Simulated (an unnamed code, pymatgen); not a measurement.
## LaTi₂Ga₂: calculated diffraction lines

Space group I4/mmm (no. 139), a = 4.2112 Å, c = 11.9913 Å.

```csv
site,atom,x,y,z
2a,La,0,0,0
4e,Ga,1/2,1/2,0.1098
4d,Ti,1/2,0,1/4
```

The structure is made up (other elements in a known structure type) and was relaxed with DFT (r2SCAN) in that symmetry; it need not be stable.

Predict the lines for neutrons of λ = 1.909 Å, 10° to 95° (lines of intensity 0.5 or more), with isotropic B of 0.93 Å² (La), 1.06 Å² (Ga) and 1.36 Å² (Ti).

| 2θ (°) | d (Å) | I | hkl |
| --- | --- | --- | --- |
| 18.321 | 5.9957 | 73.9 | 002 |
| 27.800 | 3.9733 | 3.6 | 101 |
| 37.132 | 2.9978 | 8.4 | 004 |
| 37.392 | 2.9777 | 100.0 | 110 |
| 38.445 | 2.8991 | 50.0 | 103 |
| 41.943 | 2.6669 | 3.3 | 112 |
| 53.914 | 2.1056 | 14.8 | 200 |
| 54.518 | 2.0840 | 54.9 | 105 |
| 57.057 | 1.9986 | 1.3 | 006 |
| 57.431 | 1.9866 | 32.2 | 202 |
| 61.733 | 1.8605 | 1.5 | 211 |
| 67.279 | 1.7230 | 10.9 | 204 |
| 68.148 | 1.7037 | 35.2 | 213 |
| 70.226 | 1.6594 | 2.8 | 116 |
| 73.959 | 1.5868 | 2.9 | 107 |
| 79.106 | 1.4989 | 2.2 | 008 |
| 79.746 | 1.4889 | 7.8 | 220 |
| 80.244 | 1.4812 | 57.5 | 215 |
| 82.368 | 1.4496 | 2.8 | 206 |
| 82.685 | 1.4450 | 17.6 | 222 |
| 90.946 | 1.3389 | 31.9 | 118 |
| 91.418 | 1.3335 | 6.7 | 224 |
| 91.575 | 1.3317 | 42.5 | 310 |
| 92.223 | 1.3244 | 11.4 | 303 |
| 94.484 | 1.3000 | 2.0 | 312 |

The strongest lines are 110 at 37.39°, 002 at 18.32° and 215 at 80.24°. These are simulated lines (pymatgen; kinematic powder neutron diffraction, constant wavelength, bound coherent scattering lengths of natural elements, Lorentz factor 1/(sin² θ cos θ), nuclear scattering alone).

Intensity goes as |F|² × multiplicity × Lorentz factor, with F = Σ b exp(−B s²) × Σ exp 2πi(hx + ky + lz) over the elements, s = sin θ/λ (b in fm):

| hkl | s (Å⁻¹) | La: b·T × phase sum | Ga: b·T × phase sum | Ti: b·T × phase sum | abs F | m | L | I |
| --- | --- | --- | --- | --- | --- | --- | --- | --- |
| 110 | 0.168 | 8.03 × (2.00) | 7.07 × (4.00) | -3.31 × (-4.00) | 57.6 | 4 | 10.3 | 100.0 |
| 204 | 0.290 | 7.62 × (2.00) | 6.67 × (-3.71) | -3.07 × (4.00) | 21.8 | 8 | 3.9 | 10.9 |
| 006 | 0.250 | 7.77 × (2.00) | 6.82 × (-2.17) | -3.16 × (-4.00) | 13.4 | 2 | 5.0 | 1.3 |

For 110, |F| is 100 % of what all atoms in phase would give; for 006 it is 24 %.

Measured cost of the runs behind these results (LaTi2Ga2), all on 4 threads of Arm Neoverse V2, shared host:

| program | run | level | atoms | k-mesh | cutoff | wall time |
| --- | --- | --- | --- | --- | --- | --- |
| pymatgen | neutron powder pattern | – | – | – | – | 1.1 s |
| unnamed code | cell relaxation | r2SCAN | 5 | 9×9×9 | 500 eV | 61 s |

[Logs are printed without paths, hosts, clocks, repeated set-up lines and the standing remarks that a program may print on its own settings, such as how far it seeks lower states.]

[A formula made up here can match a known compound.]
